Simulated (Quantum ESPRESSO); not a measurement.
# 2H-MoSe2, 2 layers, AA' stacking: a series in biaxial strain, part 4 of 7

Aim: how the results for 2H-MoSe2, 2 layers, AA' stacking change with biaxial strain.

Quantum ESPRESSO 7.5; plane-wave DFT, PBE, GBRV ultrasoft pseudopotentials.

So far. Step 3 (Relaxing the ions, -4 %): The relaxation lowers the energy by 14 meV an atom. Step 6 (Bands along a path, -4 %): Along this path the valence top lies at K and the conduction bottom between K and Γ.

### Step 7. Relaxation with pw.x, -3 %

Level of this step: plane-wave DFT, PBE-D3(BJ), GBRV ultrasoft pseudopotentials (Quantum ESPRESSO 7.5).

m1.relax.in reads:

```
&control
  prefix = 'm1.relax'
  outdir = './out'
  pseudo_dir = './pseudo'
  nstep = 40
  forc_conv_thr = 0.0003
  calculation = 'relax'
  tstress = .true.
/
&system
  ibrav = 0
  nat = 6
  ntyp = 2
  ecutwfc = 50
  ecutrho = 250
  vdw_corr = 'grimme-d3'
  dftd3_version = 4
  occupations = 'smearing'
  smearing = 'fd'
  degauss = 0.002
/
&electrons
  conv_thr = 1e-09
  mixing_beta = 0.4
  electron_maxstep = 120
  mixing_mode = 'plain'
/
&ions
/
ATOMIC_SPECIES
  Se  78.9710  se_pbe_v1.uspp.F.UPF
  Mo  95.9500  mo_pbe_v1.uspp.F.UPF
CELL_PARAMETERS angstrom
  3.18340368493000 0.00000000000000 0.00000000000000
  -1.59170184295000 2.75690846184000 0.00000000000000
  0.00000000000000 0.00000000000000 25.26212734700000
ATOMIC_POSITIONS crystal
  Se  0.333333333300 0.666666666700 0.306469707300
  Mo  0.000000000000 0.000000000000 0.372732722200
  Se  0.333333333300 0.666666666700 0.439001827800
  Se  0.000000000000 0.000000000000 0.560998172200
  Mo  0.333333333300 0.666666666700 0.627267277800
  Se  0.000000000000 0.000000000000 0.693530292700
K_POINTS automatic
  12 12 1 0 0 0
```

Started as:

```
OMP_NUM_THREADS=1 mpirun -n 4 pw.x -nk 4 -in m1.relax.in > m1.relax.out
```

The log of the run:

```text
[banner, memory and clock lines left out]
Program PWSCF v.7.5 starts
[...]
Message from routine setup:
[...]
number of electrons       =        52.00
     number of Kohn-Sham states=           31
     kinetic-energy cutoff     =      50.0000  Ry
     charge density cutoff     =     250.0000  Ry
[...]
number of k points=    19  Fermi-Dirac smearing, width (Ry)=  0.0020
[...]
Dense  grid:    99709 G-vectors     FFT dimensions: (  36,  36, 243)
[...]
negative rho (up, down):  2.579E-03 0.000E+00
     Starting wfcs are   42 randomized atomic wfcs
[...]
negative rho (up, down):  2.607E-03 0.000E+00
[...]
estimated scf accuracy    <       0.57295912 Ry
[...]
negative rho (up, down):  2.482E-03 0.000E+00
[...]
estimated scf accuracy    <       1.49739119 Ry
[...]
negative rho (up, down):  2.493E-03 0.000E+00
[...]
estimated scf accuracy    <       0.02537517 Ry
[...]
negative rho (up, down):  2.516E-03 0.000E+00
[...]
estimated scf accuracy    <       0.18020271 Ry
[...]
negative rho (up, down):  2.531E-03 0.000E+00
[...]
estimated scf accuracy    <       0.02657967 Ry
[...]
negative rho (up, down):  2.553E-03 0.000E+00
[...]
estimated scf accuracy    <       0.00269730 Ry
[...]
negative rho (up, down):  2.549E-03 0.000E+00
[...]
estimated scf accuracy    <       0.00276666 Ry
[...]
negative rho (up, down):  2.552E-03 0.000E+00
[...]
estimated scf accuracy    <       0.00047390 Ry
[...]
negative rho (up, down):  2.552E-03 0.000E+00
[...]
estimated scf accuracy    <       0.00008436 Ry
[...]
negative rho (up, down):  2.554E-03 0.000E+00
[...]
estimated scf accuracy    <       0.00002871 Ry
[...]
negative rho (up, down):  2.554E-03 0.000E+00
[...]
estimated scf accuracy    <       0.00000234 Ry
[...]
negative rho (up, down):  2.554E-03 0.000E+00
[...]
estimated scf accuracy    <       0.00000023 Ry
[...]
negative rho (up, down):  2.554E-03 0.000E+00
[...]
estimated scf accuracy    <       0.00000002 Ry
[...]
negative rho (up, down):  2.554E-03 0.000E+00
[...]
estimated scf accuracy    <          9.5E-09 Ry
[...]
negative rho (up, down):  2.554E-03 0.000E+00
[...]
estimated scf accuracy    <          1.5E-09 Ry
[...]
negative rho (up, down):  2.554E-03 0.000E+00
[...]
the Fermi energy is     3.9485 ev
!    total energy              =    -453.54278115 Ry
     estimated scf accuracy    <          9.3E-11 Ry
     smearing contrib. (-TS)   =      -0.00000000 Ry
     internal energy E=F+TS    =    -453.54278115 Ry
[...]
one-electron contribution =   -2552.42794431 Ry
     hartree contribution      =    1285.40598189 Ry
     xc contribution           =    -158.02197920 Ry
     ewald contribution        =     971.68349921 Ry
[...]
convergence has been achieved in  16 iterations
     negative rho (up, down):  2.554E-03 0.000E+00
[...]
Total force =     0.049503     Total SCF correction =     0.000069
[...]
negative rho (up, down):  2.554E-03 0.000E+00
[...]
negative rho (up, down):  2.541E-03 0.000E+00
[...]
negative rho (up, down):  2.542E-03 0.000E+00
[...]
estimated scf accuracy    <       0.00013756 Ry
[...]
negative rho (up, down):  2.544E-03 0.000E+00
[...]
estimated scf accuracy    <       0.00030065 Ry
[...]
negative rho (up, down):  2.547E-03 0.000E+00
[...]
estimated scf accuracy    <       0.00001126 Ry
[...]
negative rho (up, down):  2.547E-03 0.000E+00
[...]
estimated scf accuracy    <       0.00000277 Ry
[...]
negative rho (up, down):  2.547E-03 0.000E+00
[...]
estimated scf accuracy    <       0.00000459 Ry
[...]
negative rho (up, down):  2.547E-03 0.000E+00
[...]
estimated scf accuracy    <       0.00000018 Ry
[...]
negative rho (up, down):  2.547E-03 0.000E+00
[...]
estimated scf accuracy    <       0.00000018 Ry
[...]
negative rho (up, down):  2.547E-03 0.000E+00
[...]
estimated scf accuracy    <          6.7E-09 Ry
[...]
negative rho (up, down):  2.547E-03 0.000E+00
[...]
estimated scf accuracy    <          2.2E-09 Ry
[...]
negative rho (up, down):  2.547E-03 0.000E+00
[...]
estimated scf accuracy    <          1.8E-09 Ry
[...]
negative rho (up, down):  2.547E-03 0.000E+00
[...]
the Fermi energy is     3.9143 ev
!    total energy              =    -453.54476193 Ry
     estimated scf accuracy    <          2.7E-10 Ry
     smearing contrib. (-TS)   =      -0.00000000 Ry
     internal energy E=F+TS    =    -453.54476193 Ry
[...]
one-electron contribution =   -2546.63931516 Ry
     hartree contribution      =    1282.52933629 Ry
     xc contribution           =    -157.98030680 Ry
     ewald contribution        =     968.72759262 Ry
[...]
convergence has been achieved in  11 iterations
     negative rho (up, down):  2.547E-03 0.000E+00
[...]
Total force =     0.030628     Total SCF correction =     0.000111
[...]
negative rho (up, down):  2.547E-03 0.000E+00
[...]
negative rho (up, down):  2.530E-03 0.000E+00
[...]
negative rho (up, down):  2.533E-03 0.000E+00
[...]
estimated scf accuracy    <       0.00015461 Ry
[...]
negative rho (up, down):  2.537E-03 0.000E+00
[...]
estimated scf accuracy    <       0.00032386 Ry
[...]
negative rho (up, down):  2.539E-03 0.000E+00
[...]
estimated scf accuracy    <       0.00001583 Ry
[...]
negative rho (up, down):  2.540E-03 0.000E+00
[...]
estimated scf accuracy    <       0.00002016 Ry
[...]
negative rho (up, down):  2.541E-03 0.000E+00
[...]
estimated scf accuracy    <       0.00000102 Ry
[...]
negative rho (up, down):  2.541E-03 0.000E+00
[...]
estimated scf accuracy    <       0.00000050 Ry
[...]
negative rho (up, down):  2.541E-03 0.000E+00
[...]
estimated scf accuracy    <       0.00000009 Ry
[...]
negative rho (up, down):  2.541E-03 0.000E+00
[...]
estimated scf accuracy    <          7.8E-09 Ry
[...]
negative rho (up, down):  2.541E-03 0.000E+00
[...]
estimated scf accuracy    <          1.6E-09 Ry
[...]
negative rho (up, down):  2.541E-03 0.000E+00
[...]
the Fermi energy is     3.8763 ev
!    total energy              =    -453.54587474 Ry
     estimated scf accuracy    <          6.4E-11 Ry
     smearing contrib. (-TS)   =      -0.00000000 Ry
     internal energy E=F+TS    =    -453.54587474 Ry
[...]
one-electron contribution =   -2540.13648223 Ry
[...]
estimated scf accuracy    <       0.00000002 Ry
[...]
negative rho (up, down):  2.537E-03 0.000E+00
[...]
estimated scf accuracy    <       0.00000005 Ry
[...]
negative rho (up, down):  2.537E-03 0.000E+00
[...]
estimated scf accuracy    <          9.1E-09 Ry
[...]
negative rho (up, down):  2.537E-03 0.000E+00
[...]
estimated scf accuracy    <          6.5E-10 Ry
[...]
negative rho (up, down):  2.537E-03 0.000E+00
[...]
estimated scf accuracy    <          6.9E-10 Ry
[...]
negative rho (up, down):  2.537E-03 0.000E+00
[...]
the Fermi energy is     3.8544 ev
!    total energy              =    -453.54604331 Ry
     estimated scf accuracy    <          1.7E-11 Ry
     smearing contrib. (-TS)   =      -0.00000000 Ry
     internal energy E=F+TS    =    -453.54604331 Ry
[...]
one-electron contribution =   -2535.79004559 Ry
     hartree contribution      =    1277.13316356 Ry
     xc contribution           =    -157.91077591 Ry
     ewald contribution        =     963.20319719 Ry
[...]
convergence has been achieved in   8 iterations
     negative rho (up, down):  2.537E-03 0.000E+00
[...]
Total force =     0.001453     Total SCF correction =     0.000029
[...]
negative rho (up, down):  2.537E-03 0.000E+00
[...]
WARNING: bfgs curvature condition failed, Theta= 0.957
[...]
negative rho (up, down):  2.535E-03 0.000E+00
[...]
negative rho (up, down):  2.536E-03 0.000E+00
[...]
estimated scf accuracy    <       0.00000013 Ry
[...]
negative rho (up, down):  2.536E-03 0.000E+00
[...]
estimated scf accuracy    <       0.00000011 Ry
[...]
negative rho (up, down):  2.536E-03 0.000E+00
[...]
estimated scf accuracy    <       0.00000003 Ry
[...]
negative rho (up, down):  2.536E-03 0.000E+00
[...]
estimated scf accuracy    <       0.00000004 Ry
[...]
negative rho (up, down):  2.536E-03 0.000E+00
[...]
estimated scf accuracy    <          4.3E-09 Ry
[...]
negative rho (up, down):  2.536E-03 0.000E+00
[...]
estimated scf accuracy    <          3.2E-09 Ry
[...]
negative rho (up, down):  2.536E-03 0.000E+00
[...]
estimated scf accuracy    <          1.1E-10 Ry
[...]
negative rho (up, down):  2.536E-03 0.000E+00
[...]
estimated scf accuracy    <          1.8E-10 Ry
[...]
negative rho (up, down):  2.536E-03 0.000E+00
[...]
the Fermi energy is     3.8540 ev
!    total energy              =    -453.54604637 Ry
     estimated scf accuracy    <          1.6E-12 Ry
     smearing contrib. (-TS)   =      -0.00000000 Ry
     internal energy E=F+TS    =    -453.54604637 Ry
[...]
one-electron contribution =   -2535.21254119 Ry
     hartree contribution      =    1276.84471424 Ry
     xc contribution           =    -157.91007957 Ry
     ewald contribution        =     962.91342461 Ry
[...]
convergence has been achieved in   9 iterations
     negative rho (up, down):  2.536E-03 0.000E+00
[...]
Total force =     0.001475     Total SCF correction =     0.000008
[...]
negative rho (up, down):  2.536E-03 0.000E+00
[...]
negative rho (up, down):  2.532E-03 0.000E+00
[...]
negative rho (up, down):  2.533E-03 0.000E+00
[...]
estimated scf accuracy    <       0.00000050 Ry
[...]
negative rho (up, down):  2.533E-03 0.000E+00
[...]
estimated scf accuracy    <       0.00000236 Ry
[...]
negative rho (up, down):  2.533E-03 0.000E+00
[...]
estimated scf accuracy    <       0.00000029 Ry
[...]
negative rho (up, down):  2.534E-03 0.000E+00
[...]
estimated scf accuracy    <       0.00000011 Ry
[...]
negative rho (up, down):  2.534E-03 0.000E+00
[...]
estimated scf accuracy    <          7.1E-09 Ry
[...]
negative rho (up, down):  2.534E-03 0.000E+00
[...]
estimated scf accuracy    <          3.0E-09 Ry
[...]
negative rho (up, down):  2.534E-03 0.000E+00
[...]
estimated scf accuracy    <          1.5E-10 Ry
[...]
negative rho (up, down):  2.534E-03 0.000E+00
[...]
estimated scf accuracy    <          4.5E-11 Ry
[...]
negative rho (up, down):  2.534E-03 0.000E+00
[...]
the Fermi energy is     3.8537 ev
!    total energy              =    -453.54605138 Ry
     estimated scf accuracy    <          6.9E-12 Ry
     smearing contrib. (-TS)   =      -0.00000000 Ry
     internal energy E=F+TS    =    -453.54605138 Ry
[...]
one-electron contribution =   -2534.29502230 Ry
     hartree contribution      =    1276.38623518 Ry
     xc contribution           =    -157.90930915 Ry
     ewald contribution        =     962.45358144 Ry
[...]
convergence has been achieved in   9 iterations
     negative rho (up, down):  2.534E-03 0.000E+00
[...]
the Fermi energy is     3.8535 ev
!    total energy              =    -453.54607070 Ry
     estimated scf accuracy    <          2.1E-12 Ry
     smearing contrib. (-TS)   =      -0.00000000 Ry
     internal energy E=F+TS    =    -453.54607070 Ry
[...]
one-electron contribution =   -2530.68349329 Ry
     hartree contribution      =    1274.58096268 Ry
     xc contribution           =    -157.90729702 Ry
     ewald contribution        =     960.64518644 Ry
[...]
convergence has been achieved in  10 iterations
     negative rho (up, down):  2.524E-03 0.000E+00
[...]
Total force =     0.001691     Total SCF correction =     0.000009
[...]
negative rho (up, down):  2.524E-03 0.000E+00
[...]
negative rho (up, down):  2.512E-03 0.000E+00
[...]
negative rho (up, down):  2.514E-03 0.000E+00
[...]
estimated scf accuracy    <       0.00001191 Ry
[...]
negative rho (up, down):  2.515E-03 0.000E+00
[...]
estimated scf accuracy    <       0.00012688 Ry
[...]
negative rho (up, down):  2.516E-03 0.000E+00
[...]
estimated scf accuracy    <       0.00000105 Ry
[...]
negative rho (up, down):  2.516E-03 0.000E+00
[...]
estimated scf accuracy    <       0.00000056 Ry
[...]
negative rho (up, down):  2.516E-03 0.000E+00
[...]
estimated scf accuracy    <       0.00000010 Ry
[...]
negative rho (up, down):  2.516E-03 0.000E+00
[...]
estimated scf accuracy    <       0.00000001 Ry
[...]
negative rho (up, down):  2.516E-03 0.000E+00
[...]
estimated scf accuracy    <          7.7E-10 Ry
[...]
negative rho (up, down):  2.516E-03 0.000E+00
[...]
estimated scf accuracy    <          1.5E-10 Ry
[...]
negative rho (up, down):  2.516E-03 0.000E+00
[...]
estimated scf accuracy    <          1.6E-11 Ry
[...]
negative rho (up, down):  2.517E-03 0.000E+00
[...]
the Fermi energy is     3.8538 ev
!    total energy              =    -453.54608727 Ry
     estimated scf accuracy    <          7.7E-13 Ry
     smearing contrib. (-TS)   =      -0.00000000 Ry
     internal energy E=F+TS    =    -453.54608727 Ry
[...]
one-electron contribution =   -2527.34733344 Ry
     hartree contribution      =    1272.91315951 Ry
     xc contribution           =    -157.90594041 Ry
     ewald contribution        =     958.97535918 Ry
[...]
convergence has been achieved in  10 iterations
     negative rho (up, down):  2.517E-03 0.000E+00
[...]
Total force =     0.001787     Total SCF correction =     0.000005
[...]
negative rho (up, down):  2.517E-03 0.000E+00
[...]
negative rho (up, down):  2.497E-03 0.000E+00
[...]
negative rho (up, down):  2.501E-03 0.000E+00
[...]
estimated scf accuracy    <       0.00002959 Ry
[...]
negative rho (up, down):  2.502E-03 0.000E+00
[...]
estimated scf accuracy    <       0.00033142 Ry
[...]
negative rho (up, down):  2.504E-03 0.000E+00
[...]
estimated scf accuracy    <       0.00000217 Ry
[...]
negative rho (up, down):  2.505E-03 0.000E+00
[...]
estimated scf accuracy    <       0.00000096 Ry
[...]
negative rho (up, down):  2.505E-03 0.000E+00
[...]
estimated scf accuracy    <       0.00000032 Ry
[...]
negative rho (up, down):  2.505E-03 0.000E+00
[...]
```

Elapsed: 12 min, on 4 MPI ranks of Arm Neoverse V1, shared host; peak memory 0.91 GiB; 48 min of CPU time.

Step by step:

```
step  energy less that of the first step (eV)  largest force (eV/Å)
   1                                   0.0000                0.6413
   2                                  -0.0270                0.4015
   3                                  -0.0421                0.1517
   4                                  -0.0444                0.0187
   5                                  -0.0444                0.0165
   6                                  -0.0444                0.0196
   7                                  -0.0445                0.0225
   8                                  -0.0446                0.0252
   9                                  -0.0448                0.0277
  10                                  -0.0450                0.0297
  11                                  -0.0453                0.0304
  12                                  -0.0456                0.0291
  13                                  -0.0460                0.0227
  14                                  -0.0460                0.0138
  15                                  -0.0461                0.0079
  16                                  -0.0461                0.0023
```

The atoms that moved most (Å):

```
atom     dx     dy      dz  length
 Se1  0.000  0.000  -0.078   0.078
 Se6  0.000  0.000   0.078   0.078
 Mo5  0.000  0.000   0.042   0.042
 Mo2  0.000  0.000  -0.042   0.042
```

Final coordinates:

```xyz
6
Lattice="3.1834 0.0000 0.0000 -1.5917 2.7569 0.0000 0.0000 0.0000 25.2621" Properties=species:S:1:pos:R:3
Se    0.0000    1.8379    7.6639
Mo    0.0000    0.0000    9.3743
Se    0.0000    1.8379   11.0852
Se    0.0000    0.0000   14.1770
Mo    0.0000    1.8379   15.8878
Se    0.0000    0.0000   17.5982
```

The relaxation lowers the energy by 8 meV an atom.

This step gave:

```
free energy  : -6170.8100 eV
Fermi energy : 3.865 eV
```

### Step 8. Ground state, -3 %

Level of this step: plane-wave DFT, PBE, GBRV ultrasoft pseudopotentials (Quantum ESPRESSO 7.5).

m1.scf.in reads:

```
&control
  prefix = 'm1.scf'
  outdir = './out'
  pseudo_dir = './pseudo'
  calculation = 'scf'
  tprnfor = .true.
/
&system
  ibrav = 0
  nat = 6
  ntyp = 2
  ecutwfc = 40
  ecutrho = 200
  occupations = 'smearing'
  smearing = 'fd'
  degauss = 0.002
  nbnd = 30
/
&electrons
  conv_thr = 1e-09
  mixing_beta = 0.4
  electron_maxstep = 120
  mixing_mode = 'plain'
/
ATOMIC_SPECIES
  Se  78.9710  se_pbe_v1.uspp.F.UPF
  Mo  95.9500  mo_pbe_v1.uspp.F.UPF
CELL_PARAMETERS angstrom
  3.18340368493000 0.00000000000000 0.00000000000000
  -1.59170184295000 2.75690846184000 0.00000000000000
  0.00000000000000 0.00000000000000 25.26212734700000
ATOMIC_POSITIONS crystal
  Se  0.333333333300 0.666666666700 0.303374559200
  Mo  0.000000000000 0.000000000000 0.371082709700
  Se  0.333333333300 0.666666666700 0.438805793100
  Se  0.000000000000 0.000000000000 0.561194206900
  Mo  0.333333333300 0.666666666700 0.628917290300
  Se  0.000000000000 0.000000000000 0.696625440800
K_POINTS automatic
  12 12 1 0 0 0
```

Started as:

```
OMP_NUM_THREADS=1 mpirun -n 4 pw.x -nk 4 -in m1.scf.in > m1.scf.out
```

The log of the run:

```text
[banner, memory and clock lines left out]
Program PWSCF v.7.5 starts
[...]
Message from routine setup:
[...]
number of electrons       =        52.00
     number of Kohn-Sham states=           30
     kinetic-energy cutoff     =      40.0000  Ry
     charge density cutoff     =     200.0000  Ry
[...]
number of k points=    19  Fermi-Dirac smearing, width (Ry)=  0.0020
[...]
Dense  grid:    71621 G-vectors     FFT dimensions: (  27,  27, 216)
[...]
negative rho (up, down):  2.489E-03 0.000E+00
     Starting wfcs are   42 randomized atomic wfcs
[...]
negative rho (up, down):  2.534E-03 0.000E+00
[...]
estimated scf accuracy    <       0.59666531 Ry
[...]
negative rho (up, down):  2.444E-03 0.000E+00
[...]
estimated scf accuracy    <       1.72952819 Ry
[...]
negative rho (up, down):  2.468E-03 0.000E+00
[...]
estimated scf accuracy    <       0.03073756 Ry
[...]
negative rho (up, down):  2.497E-03 0.000E+00
[...]
estimated scf accuracy    <       0.20804715 Ry
[...]
negative rho (up, down):  2.512E-03 0.000E+00
[...]
estimated scf accuracy    <       0.05559327 Ry
[...]
negative rho (up, down):  2.537E-03 0.000E+00
[...]
estimated scf accuracy    <       0.01306876 Ry
[...]
negative rho (up, down):  2.533E-03 0.000E+00
[...]
estimated scf accuracy    <       0.00476438 Ry
[...]
negative rho (up, down):  2.531E-03 0.000E+00
[...]
estimated scf accuracy    <       0.00097589 Ry
[...]
negative rho (up, down):  2.530E-03 0.000E+00
[...]
estimated scf accuracy    <       0.00002296 Ry
[...]
negative rho (up, down):  2.531E-03 0.000E+00
[...]
estimated scf accuracy    <       0.00001445 Ry
[...]
negative rho (up, down):  2.532E-03 0.000E+00
[...]
estimated scf accuracy    <       0.00000503 Ry
[...]
negative rho (up, down):  2.532E-03 0.000E+00
[...]
estimated scf accuracy    <       0.00000047 Ry
[...]
negative rho (up, down):  2.532E-03 0.000E+00
[...]
estimated scf accuracy    <       0.00000014 Ry
[...]
negative rho (up, down):  2.532E-03 0.000E+00
[...]
estimated scf accuracy    <       0.00000005 Ry
[...]
negative rho (up, down):  2.532E-03 0.000E+00
[...]
estimated scf accuracy    <          1.9E-09 Ry
[...]
negative rho (up, down):  2.532E-03 0.000E+00
[...]
estimated scf accuracy    <          1.5E-09 Ry
[...]
negative rho (up, down):  2.532E-03 0.000E+00
[...]
the Fermi energy is     3.8458 ev
!    total energy              =    -453.36363050 Ry
     estimated scf accuracy    <          3.8E-10 Ry
     smearing contrib. (-TS)   =      -0.00000000 Ry
     internal energy E=F+TS    =    -453.36363050 Ry
[...]
one-electron contribution =   -2494.86906643 Ry
     hartree contribution      =    1256.67615500 Ry
     xc contribution           =    -157.90310114 Ry
     ewald contribution        =     942.73238206 Ry
     convergence has been achieved in  17 iterations
     negative rho (up, down):  2.532E-03 0.000E+00
[...]
Total force =     0.008022     Total SCF correction =     0.000049
[...]
```

Run time: 52 s. Hardware: 4 MPI ranks; peak memory 0.61 GiB.

Numbers from this step:

- free energy: -6168.3264 eV
- Fermi energy: 3.846 eV
- valence top, on the run's zero: 3.314 eV
- conduction bottom, on the run's zero: 4.471 eV
- gap by band count: 1.157 eV

(Part 4 of 7 ends here.)

[Logs are printed without paths, hosts, clocks, repeated set-up lines and the standing remarks that a program may print on its own settings, such as how far it seeks lower states.]

[Hosts, paths, dates, database ids (printed as entryN), source tags and the programs' standing remarks are cut or masked in the printed files.]

[Maps of the electrostatic potential energy from the unnamed code leave out the sawtooth potential of an applied field or a dipole correction, so their vacuum need not be flat; planar profiles and work functions include it.]
